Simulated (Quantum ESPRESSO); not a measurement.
# Magnetic state of BaMn2Sb2 from several starts

A self-consistent run ends on one state, which hangs on the start. Several orders of BaMn2Sb2 are started in Quantum ESPRESSO and their energies compared.

Main program and level: Quantum ESPRESSO 7.5; PBEsol; plane waves with GBRV 1.5 PBEsol potentials, no spin-orbit coupling.

### Step 1. The structure

The structure is tetragonal, space group I4/mmm (No. 139). Conventional cell: a = 4.530 Å, b = 4.530 Å, c = 12.944 Å, α = 90.00°, β = 90.00°, γ = 90.00°. Nearest to Ba lie 8 Sb at 3.66 Å and 8 Mn at 3.95 Å. Nearest to Mn lie 4 Sb at 2.70 Å and 4 Mn at 3.20 Å and 4 Ba at 3.95 Å. Nearest to Sb lie 4 Mn at 2.70 Å and 1 Sb at 3.53 Å and 4 Ba at 3.66 Å. Farther neighbours are not listed.

Structure file:

```cif
data_structure
_symmetry_space_group_name_H-M 'I4/mmm'
_symmetry_Int_Tables_number 139
_cell_length_a 4.5303
_cell_length_b 4.5303
_cell_length_c 12.9438
_cell_angle_alpha 90.000
_cell_angle_beta 90.000
_cell_angle_gamma 90.000
_cell_volume 265.65
loop_
_atom_site_label
_atom_site_type_symbol
_atom_site_symmetry_multiplicity
_atom_site_Wyckoff_symbol
_atom_site_fract_x
_atom_site_fract_y
_atom_site_fract_z
_atom_site_occupancy
Ba1 Ba 2 a 0.00000 0.00000 0.00000 1
Mn1 Mn 4 d 0.00000 0.50000 0.25000 1
Sb1 Sb 4 e 0.50000 0.50000 0.13623 1
```

The cell comes from Materials Project 2023-11-01, a database of computed structures, and need not be the stable phase.

### Step 2. Run 1, typed as ferro ++

The signs are those of the starting moments on the seeded atoms, the atoms that are given a moment.

Contents of pw.in:

```
&CONTROL
  calculation = 'scf'
  prefix = 'pwscf'
  outdir = './tmp'
  pseudo_dir = './pseudo'
  disk_io = 'nowf'
/
&SYSTEM
  ibrav = 0
  celldm(1) = 8
  nat = 5
  ntyp = 3
  ecutwfc = 40
  ecutrho = 280
  nbnd = 49
  occupations = 'smearing'
  smearing = 'fd'
  degauss = 0.00734986
  nspin = 2
  starting_magnetization(1) = 0
  starting_magnetization(2) = 0.2333
  starting_magnetization(3) = 0
/
&ELECTRONS
  conv_thr = 1d-08
  electron_maxstep = 150
  mixing_beta = 0.3
/
ATOMIC_SPECIES
Ba    137.3270 ba_pbesol_v1.uspp.F.UPF
Mn     54.9380 mn_pbesol_v1.5.uspp.F.UPF
Sb    121.7600 sb_pbesol_v1.4.uspp.F.UPF
CELL_PARAMETERS alat
  -0.5350648500468    0.5350648500468    1.5287676478349
   0.5350648500468   -0.5350648500468    1.5287676478349
   0.5350648500468    0.5350648500468   -1.5287676478349
ATOMIC_POSITIONS crystal
Ba      0.0000000000    0.0000000000    0.0000000000
Mn      0.7500000000    0.2500000000    0.5000000000
Mn      0.2500000000    0.7500000000    0.5000000000
Sb      0.6362330000    0.6362330000    0.0000000000
Sb      0.3637670000    0.3637670000    0.0000000000
K_POINTS automatic
10 10 10 0 0 0
```

On the command line:

```sh
> OMP_NUM_THREADS=1 mpirun -n 4 pw.x -nk 4 -in pw.in > pw.out
```

The program printed:

```text
Program PWSCF v.7.5 starts

     Message from routine setup:
     using ibrav=0 with symmetry is DISCOURAGED, use correct ibrav instead

     K-points division:     npool     =       4
     Subspace diagonalization in iterative solution of the eigenvalue problem:

     G-vector sticks info
     --------------------
     sticks:   dense  smooth     PW     G-vecs:    dense   smooth      PW
     Sum        3309    1889    639                70853    30689    6101

     Using Slab Decomposition

     bravais-lattice index     =            0
     lattice parameter (alat)  =       8.0000  a.u.
     unit-cell volume          =     896.3637 (a.u.)^3
     number of atoms/cell      =            5
     number of atomic types    =            3
     number of electrons       =        70.00
     number of Kohn-Sham states=           49
     kinetic-energy cutoff     =      40.0000  Ry
     charge density cutoff     =     280.0000  Ry
     scf convergence threshold =      1.0E-08
     mixing beta               =       0.3000
     number of iterations used =            8  plain     mixing
     Exchange-correlation= SLA  PW   PSX  PSC
                           (   1   4  10   8   0   0   0)

     celldm(1)=   8.000000  celldm(2)=   0.000000  celldm(3)=   0.000000
     celldm(4)=   0.000000  celldm(5)=   0.000000  celldm(6)=   0.000000

     crystal axes: (cart. coord. in units of alat)
               a(1) = (  -0.535065   0.535065   1.528768 )
               a(2) = (   0.535065  -0.535065   1.528768 )
               a(3) = (   0.535065   0.535065  -1.528768 )

     reciprocal axes: (cart. coord. in units 2 pi/alat)
               b(1) = ( -0.000000  0.934466  0.327061 )
               b(2) = (  0.934466 -0.000000  0.327061 )
               b(3) = (  0.934466  0.934466  0.000000 )

     PseudoPot. # 1 for Ba read from file:
     ba_pbesol_v1.uspp.F.UPF
     Pseudo is Ultrasoft + core correction, Zval = 10.0
     Generated by new atomic code, or converted to UPF format
     Using radial grid of  907 points,  7 beta functions with:
                l(1) =   0
                l(2) =   0
                l(3) =   1
                l(4) =   1
                l(5) =   2
                l(6) =   2
                l(7) =   3
     Q(r) pseudized with  6 coefficients,  rinner =    1.700   1.700   1.700
                                                       1.700   1.700   1.700
                                                       1.700

     PseudoPot. # 2 for Mn read from file:
     mn_pbesol_v1.5.uspp.F.UPF
     Pseudo is Ultrasoft + core correction, Zval = 15.0
     Generated by new atomic code, or converted to UPF format
     Using radial grid of  859 points,  6 beta functions with:
                l(1) =   0
                l(2) =   0
                l(3) =   1
                l(4) =   1
                l(5) =   2
                l(6) =   2
     Q(r) pseudized with  8 coefficients,  rinner =    0.950   0.950   0.950
                                                       0.950   0.950

     PseudoPot. # 3 for Sb read from file:
     sb_pbesol_v1.4.uspp.F.UPF
     Pseudo is Ultrasoft + core correction, Zval = 15.0
     Generated by new atomic code, or converted to UPF format
     Using radial grid of  891 points,  6 beta functions with:
                l(1) =   0
                l(2) =   0
                l(3) =   1
                l(4) =   1
                l(5) =   2
                l(6) =   2
     Q(r) pseudized with  8 coefficients,  rinner =    1.350   1.350   1.350
                                                       1.350   1.350

     atomic species   valence    mass     pseudopotential
     Ba               10.00   137.32700     Ba( 1.00)
     Mn               15.00    54.93800     Mn( 1.00)
     Sb               15.00   121.76000     Sb( 1.00)

     Starting magnetic structure
     atomic species   magnetization
     Ba              0.000
     Mn              0.233
     Sb              0.000

     16 Sym. Ops., with inversion, found

   Cartesian axes

     site n.     atom                  positions (alat units)
         1        Ba     tau(   1) = (   0.0000000   0.0000000   0.0000000  )
         2        Mn     tau(   2) = (   0.0000000   0.5350649   0.7643838  )
         3        Mn     tau(   3) = (   0.5350649   0.0000000   0.7643838  )
         4        Sb     tau(   4) = (   0.0000000   0.0000000   1.9453049  )
         5        Sb     tau(   5) = (   0.0000000   0.0000000   1.1122304  )

     number of k points=   102  Fermi-Dirac smearing, width (Ry)=  0.0073

     Number of k-points >= 100: set verbosity='high' to print them.

     Dense  grid:    70853 G-vectors     FFT dimensions: (  75,  75,  75)

     Smooth grid:    30689 G-vectors     FFT dimensions: (  60,  60,  60)

     Check: negative core charge=   -0.000022
     Generating pointlists ...
     new r_m :   0.3563 (alat units)  2.8504 (a.u.) for type    1
     new r_m :   0.2633 (alat units)  2.1060 (a.u.) for type    2
     new r_m :   0.2633 (alat units)  2.1060 (a.u.) for type    3

     Initial potential from superposition of free atoms

     starting charge      66.9860, renormalised to      70.0000

     negative rho (up, down):  5.086E-02 5.087E-02
     Starting wfcs are   57 randomized atomic wfcs

     Self-consistent Calculation

     iteration #  1     ecut=    40.00 Ry     beta= 0.30
     Davidson diagonalization with overlap
     ethr =  1.00E-02,  avg # of iterations =  4.5

     negative rho (up, down):  4.573E-02 4.582E-02

     total energy              =    -855.45395591 Ry
     estimated scf accuracy    <      17.46655089 Ry

     total magnetization       =     3.37 Bohr mag/cell
     absolute magnetization    =     3.63 Bohr mag/cell

     iteration #  2     ecut=    40.00 Ry     beta= 0.30
     Davidson diagonalization with overlap
     ethr =  1.00E-02,  avg # of iterations =  3.5

     negative rho (up, down):  4.514E-02 4.521E-02

     total energy              =    -858.78028645 Ry
     estimated scf accuracy    <      45.62802094 Ry

     total magnetization       =     0.48 Bohr mag/cell
     absolute magnetization    =     0.52 Bohr mag/cell

     iteration #  3     ecut=    40.00 Ry     beta= 0.30
     Davidson diagonalization with overlap
     ethr =  1.00E-02,  avg # of iterations =  2.0

     negative rho (up, down):  4.459E-02 4.467E-02

     total energy              =    -861.56494535 Ry
     estimated scf accuracy    <       0.69730582 Ry

     total magnetization       =     5.64 Bohr mag/cell
     absolute magnetization    =     6.04 Bohr mag/cell

     [... further iterations left out ...]

     iteration # 13     ecut=    40.00 Ry     beta= 0.30
     Davidson diagonalization with overlap
     ethr =  3.36E-09,  avg # of iterations =  1.7

     negative rho (up, down):  4.404E-02 4.472E-02

     total energy              =    -861.62718812 Ry
     estimated scf accuracy    <       0.00000063 Ry

     total magnetization       =     7.63 Bohr mag/cell
     absolute magnetization    =     8.05 Bohr mag/cell

     iteration # 14     ecut=    40.00 Ry     beta= 0.30
     Davidson diagonalization with overlap
     ethr =  9.05E-10,  avg # of iterations =  2.2

     negative rho (up, down):  4.404E-02 4.472E-02

     total energy              =    -861.62718824 Ry
     estimated scf accuracy    <       0.00000003 Ry

     total magnetization       =     7.63 Bohr mag/cell
     absolute magnetization    =     8.05 Bohr mag/cell

     iteration # 15     ecut=    40.00 Ry     beta= 0.30
     Davidson diagonalization with overlap
     ethr =  4.60E-11,  avg # of iterations =  3.9

     negative rho (up, down):  4.404E-02 4.472E-02

     total energy              =    -861.62718827 Ry
     estimated scf accuracy    <       0.00000004 Ry

     total magnetization       =     7.63 Bohr mag/cell
     absolute magnetization    =     8.05 Bohr mag/cell

     iteration # 16     ecut=    40.00 Ry     beta= 0.30
     Davidson diagonalization with overlap
     ethr =  4.60E-11,  avg # of iterations =  2.7

     negative rho (up, down):  4.404E-02 4.472E-02

     Magnetic moment per site  (integrated on atomic sphere of radius R)
     atom   1 (R=0.356)  charge=  8.1943  magn=  0.0422
     atom   2 (R=0.263)  charge= 13.5076  magn=  3.5947
     atom   3 (R=0.263)  charge= 13.5076  magn=  3.5947
     atom   4 (R=0.263)  charge= 12.2918  magn= -0.0534
     atom   5 (R=0.263)  charge= 12.2918  magn= -0.0534

     End of self-consistent calculation

     Number of k-points >= 100: set verbosity='high' to print the bands.

     the Fermi energy is    10.6589 ev

!    total energy              =    -861.62718828 Ry
     estimated scf accuracy    <          3.7E-09 Ry
     smearing contrib. (-TS)   =      -0.01064481 Ry
     internal energy E=F+TS    =    -861.61654348 Ry

     The total energy is F=E-TS. E is the sum of the following terms:
     one-electron contribution =    -528.07496893 Ry
     hartree contribution      =     294.52944828 Ry
     xc contribution           =    -167.63443258 Ry
     ewald contribution        =    -460.43659025 Ry

     total magnetization       =     7.63 Bohr mag/cell
     absolute magnetization    =     8.05 Bohr mag/cell

     convergence has been achieved in  16 iterations

=------------------------------------------------------------------------------=
   JOB DONE.
=------------------------------------------------------------------------------=
```

Run time: 10 min. Hardware: 4 MPI ranks of Intel Xeon at 2.70GHz, shared host; peak memory 1.5 GiB; 42 min of CPU time.

Spin moment in the atom's sphere by atom:

```
atom  spin moment in the atom's sphere (μB)
 Ba1                                   0.04
 Mn2                                   3.59
 Mn3                                   3.59
 Sb4                                  -0.05
 Sb5                                  -0.05
```

This step gave:

| Property | Result |
| --- | --- |
| smearing term TS | 0.1448 eV |
| magnetization | 7.631 μB |
| absolute magnetization | 8.05 μB |
| final state | ferromagnetic |

(Continued in part 2 of 2.)

[Logs and program files are shortened in this print: banners, set-up blocks, solver, clock and traceback lines can be left out without a mark of their own.]

[Logs are printed without paths, hosts, clocks, repeated set-up lines and the standing remarks that a program may print on its own settings, such as how far it seeks lower states.]

[Hosts, paths, dates, database ids (printed as entryN), source tags and the programs' standing remarks are cut or masked in the printed files.]

[Where a cell is said to come from a database of computed structures, the database is the Materials Project.]
